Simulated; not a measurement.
# Simulated STM of Al(100)-(3x1) missing row, part 2 of 3

Wanted: filled- and empty-state images of Al(100)-(3x1) missing row.

Plane-wave DFT, PBEsol, built-in PAW (the session's first sound run).

So far, work function, upper face (eV): step 2 (relaxing the slab) 4.29.

## 3. Images and spectra

This step: plane-wave DFT, PBEsol, built-in PAW; Tersoff-Hamann images.

In the Tersoff-Hamann model the current follows the density of the states between the Fermi level and the bias, at the tip's place. That density is a faint tail, so the mesh is dense, empty bands are added and converged tightly, and narrow windows give the spectrum.

input.yaml

```yaml
crystal:
  lattice:
    - [8.5913473914, 0.0, 0.0]
    - [0.0, 2.8637824638, 0.0]
    - [0.0, 0.0, 23.075]
  atoms:
    - { symbol: Al, position: [0.1666666667, 0.5, 0.3683640303] }
    - { symbol: Al, position: [0.5000000017, 0.5, 0.3683640303] }
    - { symbol: Al, position: [0.8333333317, 0.5, 0.3683640303] }
    - { symbol: Al, position: [1.7e-09, 0.0, 0.4561213434] }
    - { symbol: Al, position: [0.3333333317, 0.0, 0.4561213434] }
    - { symbol: Al, position: [0.6666666667, 0.0, 0.4561213434] }
    - { symbol: Al, position: [0.1666666667, 0.5, 0.5400590406] }
    - { symbol: Al, position: [0.5044041163, 0.5, 0.547934387] }
    - { symbol: Al, position: [0.8289292171, 0.5, 0.547934387] }
    - { symbol: Al, position: [0.0089241037, 0.0, 0.6284609111] }
    - { symbol: Al, position: [0.3244092296, 0.0, 0.6284609111] }
kpoints:
  mp_grid: { grid: [8, 20, 1] }
hamiltonian:
  xc: pbesol
scf:
  occupations: { method: fermi_dirac, width: 0.05 }
  convergence: { dr2_threshold: 1.0e-09 }
  n_extra_bands: 23
efield:
  axis: 3
  dipole_correction: true
  ramp_position: 0.97
  ramp_width: 0.06
output:
  band_densities:
    - { e_range: [-0.1, 0] }
    - { e_range: [-0.5, 0] }
    - { e_range: [-1.0, 0] }
    - { e_range: [0, 0.1] }
    - { e_range: [0, 0.5] }
    - { e_range: [0, 1.0] }
    - { e_range: [-2.0, -1.8] }
    - { e_range: [-1.8, -1.6] }
    - { e_range: [-1.6, -1.4] }
    - { e_range: [-1.4, -1.2] }
    - { e_range: [-1.2, -1.0] }
    - { e_range: [-1.0, -0.8] }
    - { e_range: [-0.8, -0.6] }
    - { e_range: [-0.6, -0.4] }
    - { e_range: [-0.4, -0.2] }
    - { e_range: [-0.2, 0.0] }
    - { e_range: [0.0, 0.2] }
    - { e_range: [0.2, 0.4] }
    - { e_range: [0.4, 0.6] }
    - { e_range: [0.6, 0.8] }
    - { e_range: [0.8, 1.0] }
    - { e_range: [1.0, 1.2] }
    - { e_range: [1.2, 1.4] }
    - { e_range: [1.4, 1.6] }
    - { e_range: [1.6, 1.8] }
    - { e_range: [1.8, 2.0] }
  band_residual_tolerance: 0.0001
  dos: { projected: true, e_range: [-5, 4] }
  write_potential: true
  write_density: true
  volumetric_format: npy
```

Run with:

```console
> dft run input.yaml --threads 2 --pin off --max-ram 3072MiB --backend cpu --events-out ev --progress --plain --runs-dir out
```

Numbers of over 12 decimals in the logs are rounded to 6 here.

Log:

```text
[...]
Crystal: 11 atoms, lattice volume = 567.732 Å³
Basis set: ecut = 420 eV, 11081 PW (Γ)
Bands: 40, of which v1, the nominal top of the filled ones, is band 17 counted from 1 (16 counted from 0)
Symmetry: 4 space group operations
[...]
k-points: 55 of 160
[...]
SCF iter   1: F=—  HF=-5766.353390 eV  |F-HF|=—  |Δ(HF+E_count)|=         —  Δρ=1.50e-3  dr2=1.09e-1  ethr=1.77e-3  p=0.001 e·Å  D=4.50e-4 V/Å  ΔV_dip=-0.01 eV  dr2_dipole=9.38e-3  V_vac-E_F(+/−)=4.25/4.26 eV  ⟨swp⟩=8.3  Hψ=12848  notcnv=0  defer=469
[...]
SCF iter   8: F=-5766.343969 eV  HF=-5766.343969 eV  |F-HF|=2.41e-10  |Δ(HF+E_count)|=   4.71e-9  Δρ=1.20e-7  dr2=1.80e-10  ethr=3.03e-12  p=0.013 e·Å  D=4.16e-3 V/Å  ΔV_dip=-0.10 eV  dr2_dipole=1.91e-12  V_vac-E_F(+/−)=4.28/4.38 eV  ⟨swp⟩=31.4  Hψ=19909  notcnv=0
SCF 1 converged in 8 iterations: F = -5766.343969 eV  dr2 = 1.80e-10
[...]
SCF converged after 8 iterations
Free energy (F): -5766.343969 eV
[...]
Internal energy: -5766.309912 eV  (E = F + TS)
E sigma→0 (E₀):  -5766.326940 eV
Entropy (-TS):   -0.034057 eV (-3.096 meV/atom)
Fermi energy:    -0.370321 eV
Dipole field:    D = 0.004163 V/Å  (p = 0.013063 e·Å, saw-weighted, corrected)
Work function:   Φ+ = 4.2817 eV   Φ− = 4.3777 eV
[...]
--- Band table (eV; the first three rows and the last of 55) ---
  k-point 0: bands = [... 13 lower, -2.2727, -1.6615, -1.2200, -0.6466, -0.1406, 0.5307, 1.2486, 1.5550, ... 19 higher]
  k-point 1: bands = [... 13 lower, -2.2310, -1.6198, -1.1791, -0.6065, -0.0990, 0.5710, 1.2885, 1.5959, ... 19 higher]
  k-point 2: bands = [... 13 lower, -2.1060, -1.4947, -1.0569, -0.4870, 0.0258, 0.6905, 1.4073, 1.7121, ... 19 higher]
  k-point 54: bands = [... 13 lower, -1.7174, -1.3737, -1.0448, -0.8696, -0.6790, 0.1813, 0.1935, 0.4101, ... 19 higher]
--- Band densities, each state counted as filled ---
  window                                       electrons  max residual (eV)  cut levels
  e_range: [-0.1, 0]                            0.462500             1.1e-5           0
  e_range: [-0.5, 0]                            2.750000             1.1e-5           0
  e_range: [-1, 0]                              5.300000             1.1e-5           0
  e_range: [0, 0.1]                             0.350000             3.6e-5           0
  e_range: [0, 0.5]                             2.400000             4.9e-5           0
  e_range: [0, 1]                               5.300000             4.9e-5           0
  e_range: [-2, -1.8]                           0.887500             6.3e-6           0
  e_range: [-1.8, -1.6]                         1.012500             6.0e-6           0
  e_range: [-1.6, -1.4]                         0.975000             5.8e-6           0
  e_range: [-1.4, -1.2]                         0.912500             6.4e-6           0
  e_range: [-1.2, -1]                           0.850000             6.4e-6           0
  e_range: [-1, -0.8]                           0.887500             6.2e-6           0
  e_range: [-0.8, -0.6]                         1.100000             5.7e-6           0
  e_range: [-0.6, -0.4]                         1.225000             6.1e-6           0
  e_range: [-0.4, -0.2]                         1.087500             6.3e-6           0
  e_range: [-0.2, 0]                            1.000000             1.1e-5           0
  e_range: [0, 0.2]                             0.800000             4.5e-5           0
  e_range: [0.2, 0.4]                           1.112500             4.3e-5           0
  e_range: [0.4, 0.6]                           1.112500             4.9e-5           0
  e_range: [0.6, 0.8]                           1.187500             3.3e-5           0
  e_range: [0.8, 1]                             1.087500             3.1e-5           0
  e_range: [1, 1.2]                             1.125000             3.5e-5           0
  e_range: [1.2, 1.4]                           0.887500             3.2e-5           0
  e_range: [1.4, 1.6]                           0.875000             3.1e-5           0
  e_range: [1.6, 1.8]                           1.200000             2.9e-5           0
  e_range: [1.8, 2]                             1.250000             3.4e-5           0
```

It took 4.1 min on 2 threads of Arm Neoverse N1, shared host; peak memory 1.6 GiB; 5.6 min of CPU time.

In the SCF lines HF is the Harris–Foulkes energy and dr2 the Hartree energy of the density residual, in eV; the loop may stop once dr2 is under the threshold and the program's other checks hold. Hψ counts applications of the Hamiltonian.

Numbers from this step:

```
energy at zero smearing        : -5766.3269 eV
work function, upper face      : 4.282 eV
work function, lower face      : 4.378 eV
dipole along the normal        : 0.01306 e·Å
decay constant at -0.1 V       : 1.191 Å⁻¹
decay constant at -0.5 V       : 1.196 Å⁻¹
decay constant at -1 V         : 1.207 Å⁻¹
decay constant at +0.1 V       : 1.202 Å⁻¹
decay constant at +0.5 V       : 1.161 Å⁻¹
decay constant at +1 V         : 1.149 Å⁻¹
step between the vacuum levels : -0.09607 eV
```

Tip height over the top atom over a1 and a2. Constant current at the density 1.679e-05 e/Å^3, sample bias +0.5 V.

Values in Å, 12 rows by 16 columns, each cell a mean:
```
4.12 3.98 3.84 3.86 4.00 4.13 4.17 4.13 4.00 3.82 3.67 3.68 3.85 4.03 4.14 4.17
4.11 3.98 3.83 3.85 4.00 4.12 4.17 4.13 4.00 3.82 3.66 3.68 3.85 4.02 4.14 4.17
4.11 3.96 3.82 3.83 3.99 4.12 4.16 4.12 4.00 3.81 3.66 3.67 3.84 4.02 4.13 4.16
4.10 3.95 3.80 3.81 3.98 4.11 4.16 4.12 3.99 3.81 3.65 3.67 3.83 4.01 4.12 4.16
4.09 3.94 3.78 3.80 3.97 4.10 4.15 4.11 3.99 3.80 3.65 3.66 3.83 4.01 4.12 4.15
4.09 3.94 3.78 3.80 3.96 4.10 4.15 4.11 3.98 3.80 3.65 3.66 3.83 4.00 4.12 4.15
4.09 3.94 3.78 3.80 3.96 4.10 4.15 4.11 3.98 3.80 3.65 3.66 3.83 4.00 4.12 4.15
4.09 3.95 3.79 3.81 3.97 4.11 4.15 4.12 3.99 3.80 3.65 3.67 3.83 4.01 4.12 4.15
4.10 3.96 3.81 3.83 3.98 4.11 4.16 4.12 3.99 3.81 3.65 3.67 3.84 4.01 4.13 4.16
4.11 3.97 3.83 3.84 3.99 4.12 4.17 4.13 4.00 3.82 3.66 3.68 3.84 4.02 4.13 4.17
4.12 3.98 3.84 3.85 4.00 4.13 4.17 4.13 4.00 3.82 3.66 3.68 3.85 4.02 4.14 4.17
4.12 3.98 3.84 3.86 4.01 4.13 4.17 4.13 4.01 3.82 3.67 3.68 3.85 4.03 4.14 4.18
```
Columns: a1 from 0 to 0.967; rows upwards: a2 from 0 to 0.95.

Tip height over the top atom over a1 and a2. Constant current at the density 3.445e-05 e/Å^3, sample bias +1 V.

Ten even steps from '_' (3.63 Å) to '@' (4.17 Å):
```
@@%%##**++==++**##%%@@@@@@@@%%##**==::______::==**##%%@@@@@@
@@%%##**======**##%%@@@@@@@@%%##**==::______::==**##%%@@@@@@
@@%%##++======++##%%@@@@@@@@%%##**==::______::==**##%%@@@@@@
@@%%##++======++##%%@@@@@@@@%%##++==::______::==++##%%@@@@@@
@@%%**++==--==++**%%@@@@@@@@%%##++==::______::==++##%%@@@@@@
%%%%**++------++**%%%%@@@@@@%%##++==::______::==++##%%@@@@@@
%%##**++------++**##%%@@@@@@%%##++==::______::==++##%%@@@@@@
%%##**==--::--==**##%%@@@@@@%%##++--::______::--++##%%@@@@@@
%%##**==--::--==**##%%@@@@@@%%##++--::______::--++##%%@@@@@@
%%##**==--::--==**##%%@@@@@@%%##++--::______::--++##%%@@@@@@
%%##**==--::--==**##%%@@@@@@%%##++--::______::--++##%%@@@@@@
%%##**==--::--==**##%%@@@@@@%%##++--::______::--++##%%@@@@@@
%%##**++------++**##%%@@@@@@%%##++==::______::==++##%%@@@@@@
%%%%**++------++**%%%%@@@@@@%%##++==::______::==++##%%@@@@@@
@@%%**++==--==++**%%@@@@@@@@%%##++==::______::==++##%%@@@@@@
@@%%##++======++##%%@@@@@@@@%%##++==::______::==++##%%@@@@@@
@@%%##++======++##%%@@@@@@@@%%##**==::______::==**##%%@@@@@@
@@%%##**======**##%%@@@@@@@@%%##**==::______::==**##%%@@@@@@
@@%%##**++==++**##%%@@@@@@@@%%##**==::______::==**##%%@@@@@@
@@%%##**++==++**##%%@@@@@@@@%%##**==::______::==**##%%@@@@@@
```
Columns: a1 from 0 to 0.967; rows upwards: a2 from 0 to 0.95.

Tip height over the top atom over a1 and a2. Constant current at the density 2.560e-06 e/Å^3, sample bias -0.1 V.

Ten even steps from '_' (3.68 Å) to '@' (4.14 Å):
```
@@%%##**======**##%%@@@@@@@@%%##++--::______::--++##%%@@@@@@
@@%%##**======**##%%@@@@@@@@%%##++--::______::--++##%%@@@@@@
@@%%##**======**##%%@@@@@@@@%%##++--::______::--++##%%@@@@@@
@@%%##++======++##%%@@@@@@@@%%##++--::______::--++##%%@@@@@@
@@%%##++======++##%%@@@@@@@@%%##++--::______::--++##%%@@@@@@
@@%%##++======++##%%@@@@@@@@%%##++--..______..--++##%%@@@@@@
@@%%##++======++##%%@@@@@@@@%%##++--..______..--++##%%@@@@@@
@@%%##++======++##%%@@@@@@@@%%##++--..______..--++##%%@@@@@@
@@%%##++======++##%%@@@@@@@@%%##++--..______..--++##%%@@@@@@
@@%%##++======++##%%@@@@@@@@%%##++--..______..--++##%%@@@@@@
@@%%##++======++##%%@@@@@@@@%%##++--..______..--++##%%@@@@@@
@@%%##++======++##%%@@@@@@@@%%##++--..______..--++##%%@@@@@@
@@%%##++======++##%%@@@@@@@@%%##++--..______..--++##%%@@@@@@
@@%%##++======++##%%@@@@@@@@%%##++--..______..--++##%%@@@@@@
@@%%##++======++##%%@@@@@@@@%%##++--::______::--++##%%@@@@@@
@@%%##++======++##%%@@@@@@@@%%##++--::______::--++##%%@@@@@@
@@%%##**======**##%%@@@@@@@@%%##++--::______::--++##%%@@@@@@
@@%%##**======**##%%@@@@@@@@%%##++--::______::--++##%%@@@@@@
@@%%##**======**##%%@@@@@@@@%%##++--::______::--++##%%@@@@@@
@@%%##**======**##%%@@@@@@@@%%##++--::______::--++##%%@@@@@@
```
Columns: a1 from 0 to 0.967; rows upwards: a2 from 0 to 0.95.

Tip height over the top atom over a1 and a2. Constant current at the density 1.382e-05 e/Å^3, sample bias -0.5 V.

Values in Å, 12 rows by 16 columns, each cell a mean:
```
4.13 4.06 3.99 4.00 4.07 4.13 4.14 4.08 3.94 3.75 3.60 3.62 3.78 3.96 4.09 4.14
4.13 4.05 3.98 3.99 4.07 4.13 4.14 4.08 3.94 3.75 3.60 3.61 3.78 3.96 4.08 4.14
4.12 4.05 3.98 3.98 4.06 4.12 4.13 4.07 3.93 3.75 3.59 3.61 3.77 3.95 4.08 4.14
4.11 4.04 3.96 3.97 4.05 4.12 4.13 4.07 3.93 3.74 3.59 3.61 3.77 3.95 4.08 4.13
4.11 4.03 3.96 3.97 4.04 4.11 4.12 4.06 3.92 3.74 3.59 3.60 3.77 3.95 4.07 4.13
4.11 4.03 3.95 3.96 4.04 4.11 4.12 4.06 3.92 3.74 3.59 3.60 3.76 3.94 4.07 4.12
4.11 4.03 3.96 3.96 4.04 4.11 4.12 4.06 3.92 3.74 3.59 3.60 3.77 3.94 4.07 4.13
4.11 4.04 3.96 3.97 4.05 4.12 4.13 4.06 3.93 3.74 3.59 3.60 3.77 3.95 4.07 4.13
4.12 4.04 3.97 3.98 4.05 4.12 4.13 4.07 3.93 3.75 3.59 3.61 3.77 3.95 4.08 4.13
4.12 4.05 3.98 3.99 4.06 4.13 4.14 4.07 3.94 3.75 3.60 3.61 3.78 3.96 4.08 4.14
4.13 4.06 3.99 3.99 4.07 4.13 4.14 4.08 3.94 3.75 3.60 3.62 3.78 3.96 4.09 4.14
4.13 4.06 3.99 4.00 4.07 4.13 4.14 4.08 3.94 3.75 3.60 3.62 3.78 3.96 4.09 4.15
```
Columns: a1 from 0 to 0.967; rows upwards: a2 from 0 to 0.95.

Density over a1 and a2. Constant height 4 Å over the top atom, sample bias +0.5 V.

Ten even steps from '0' (0.82 × 1e-5 e/Å³) to '9' (2.59 × 1e-5 e/Å³):
```
875311135789997542100012457999
875311135789997542100012457999
875311135789997532100012357999
864211124689987532100012357899
864210124689987532100012357899
864210124689987532100012357899
864210124689987532100012357899
764210124678987532000002357898
764210124678987532000002357898
764200024678887532000002357888
764210124678987532000002357898
764210124678987532000002357898
864210124689987532100012357899
864210124689987532100012357899
864210124689987532100012357899
864211124689987532100012357899
875311135789997532100012357999
875311135789997542100012457999
875311135789997542100012457999
875311135789997542100012457999
```
Columns: a1 from 0 to 0.967; rows upwards: a2 from 0 to 0.95.

Table of local density of states 4 A over the top atom by energy, zero at the Fermi level; values in e/(Å³ eV):

| energy (eV) | mean over the cell | over Al (atom 10) |
| --- | --- | --- |
| -1.90 | 5.5e-6 | 8.5e-6 |
| -1.70 | 1.1e-5 | 1.7e-5 |
| -1.50 | 2.1e-5 | 3.1e-5 |
| -1.30 | 3.3e-5 | 5.1e-5 |
| -1.10 | 2.4e-5 | 3.7e-5 |
| -0.90 | 1.7e-5 | 2.7e-5 |
| -0.70 | 2.4e-5 | 3.7e-5 |
| -0.50 | 3.5e-5 | 5.3e-5 |
| -0.30 | 2.3e-5 | 3.4e-5 |
| -0.10 | 2.3e-5 | 3.3e-5 |
| -0.05 | 2.6e-5 | 3.5e-5 |
| 0.05 | 2.2e-5 | 3.4e-5 |
| 0.10 | 2.8e-5 | 4.3e-5 |
| 0.30 | 3.4e-5 | 5.2e-5 |
| 0.50 | 4.9e-5 | 6.3e-5 |
| 0.70 | 3.6e-5 | 4.9e-5 |
| 0.90 | 2.5e-5 | 3.8e-5 |
| 1.10 | 4.6e-5 | 6.7e-5 |
| 1.30 | 2.5e-5 | 3.8e-5 |
| 1.50 | 2.0e-5 | 3.5e-5 |
| 1.70 | 6.0e-5 | 8.8e-5 |
| 1.90 | 2.0e-4 | 2.9e-4 |

States from -0.5 to 0 eV. Table of planar mean of the window's density by height over the top atom:

| height over the top atom (Å) | planar mean of the window's density (e/Å³) |
| --- | --- |
| 1.50 | 0.00393 |
| 1.75 | 0.00244 |
| 2.00 | 0.00145 |
| 2.25 | 8.3e-4 |
| 2.50 | 4.7e-4 |
| 2.75 | 2.7e-4 |
| 3.00 | 1.5e-4 |
| 3.25 | 8.2e-5 |
| 3.50 | 4.6e-5 |
| 3.75 | 2.5e-5 |
| 4.00 | 1.4e-5 |
| 4.25 | 7.6e-6 |
| 4.50 | 4.2e-6 |
| 4.75 | 2.3e-6 |
| 5.00 | 1.2e-6 |
| 5.25 | 6.8e-7 |
| 5.50 | 3.7e-7 |
| 5.75 | 2.0e-7 |
| 6.00 | 1.1e-7 |
| 6.25 | 6.0e-8 |
| 6.50 | 3.3e-8 |
| 6.75 | 1.8e-8 |
| 7.00 | 1.0e-8 |

Projected DOS per atom over height of the atomic layer and energy from the Fermi level. Layers: Al3 Al3 Al3 Al2 from below.

Ten even steps from '0' (0.260 states/eV) to '9' (0.652 states/eV), each cell a mean:
```
8668
7567
5547
6447
6649
6547
3214
6437
8359
4125
6348
7356
4015
7237
4122
4334
3223
3234
2112
1111
1120
0000
```
Columns: height of the atomic layer (Å) from 8.5 to 14.5; rows upwards: energy from the Fermi level (eV) from -4.97 to 3.92.

Band density in the ca plane at fractional y = 0.500, with atoms of Al within 0.2 Å of it.

Ten steps, logarithmic in the rise over the least value, from '0' (0.00 × 1e-3 Å⁻³) to '9' (5.36 × 1e-3 Å⁻³), each cell a mean:
```
00000012356788887888888888876678876542100000
00000012356888788888888887776677776532100000
00000012457886578877778876677777765432100000
00000012457875468876677765578766654321000000
00000012457886678876677866788765543221000000
00000012457888888877778888998765432210000000
00000012456889988888888899998764322110000000
00000012456889988888888899998764321100000000
00000012456889988888888899998764322110000000
00000012457888888877778888998765432210000000
00000012457886578876677765788765543321000000
00000012457875468876677765577766654321100000
00000012457887678877778876677777765432100000
00000012356788888888888887776678876532100000
00000012356788887888888888876678876542100000
00000012356788887788888888877678876542100000
00000012346788887777788888877677776532100000
00000011346777677766678877776677765432100000
00000001346765567754578755666667665421000000
00000001346775567754578755666667765421000000
00000012346787777766678877776677765432100000
00000012346788887777888888877678876532100000
00000012356788887788888888877678876542100000
```
Columns run along c (16.0 Å, from fractional 0.15 to 0.85 of the cell), rows up along a (8.6 Å). Atoms in or near the plane, at fractional coordinates: Al at (0.37, 0.17), Al at (0.37, 0.50), Al at (0.37, 0.83), Al at (0.54, 0.17), Al at (0.55, 0.50), Al at (0.55, 0.83).

Band density in the ca plane at fractional y = 0.500, with atoms of Al within 0.2 Å of it.

Ten steps, logarithmic in the rise over the least value, from '0' (0.00 × 1e-2 Å⁻³) to '9' (2.25 × 1e-2 Å⁻³), each cell a mean:
```
00000012457899998888888899988889987643100000
00000012467899999888888998888788876542100000
00000013467997788887788987788777776432100000
00000013468986678887788866688776655421100000
00000013468997679987788876798765543321000000
00000123468999889988888889998765432211000000
00000123467899988999988899998764322110000000
00000123467899988999988899998764322110000000
00000123467899988999888899998764332110000000
00000123468999889988888888998765433211000000
00000013468997679887788876788766544321000000
00000013468986678887788876688777665432100000
00000013467898789887788987788777776532100000
00000012467899999888888999988788887542100000
00000012457899998888888899988889987643100000
00000012457899998888888999988899987643100000
00000013467899999888889999998889887542100000
00000013467998789888889988998888876532100000
00000013468986578887889866898887765432100000
00000013468986678887889866898887765432100000
00000013467998889888889988998888876532100000
00000012467899999888889999998889887542100000
00000012457899998888888899988899987643100000
```
Columns run along c (16.0 Å, from fractional 0.15 to 0.85 of the cell), rows up along a (8.6 Å). Atoms in or near the plane, at fractional coordinates: Al at (0.37, 0.17), Al at (0.37, 0.50), Al at (0.37, 0.83), Al at (0.54, 0.17), Al at (0.55, 0.50), Al at (0.55, 0.83).

[end of part 2 of 3]

[Logs are printed without paths, hosts, clocks, repeated set-up lines and the standing remarks that a program may print on its own settings, such as how far it seeks lower states.]

[Hosts, paths, dates, database ids (printed as entryN), source tags and the programs' standing remarks are cut or masked in the printed files.]
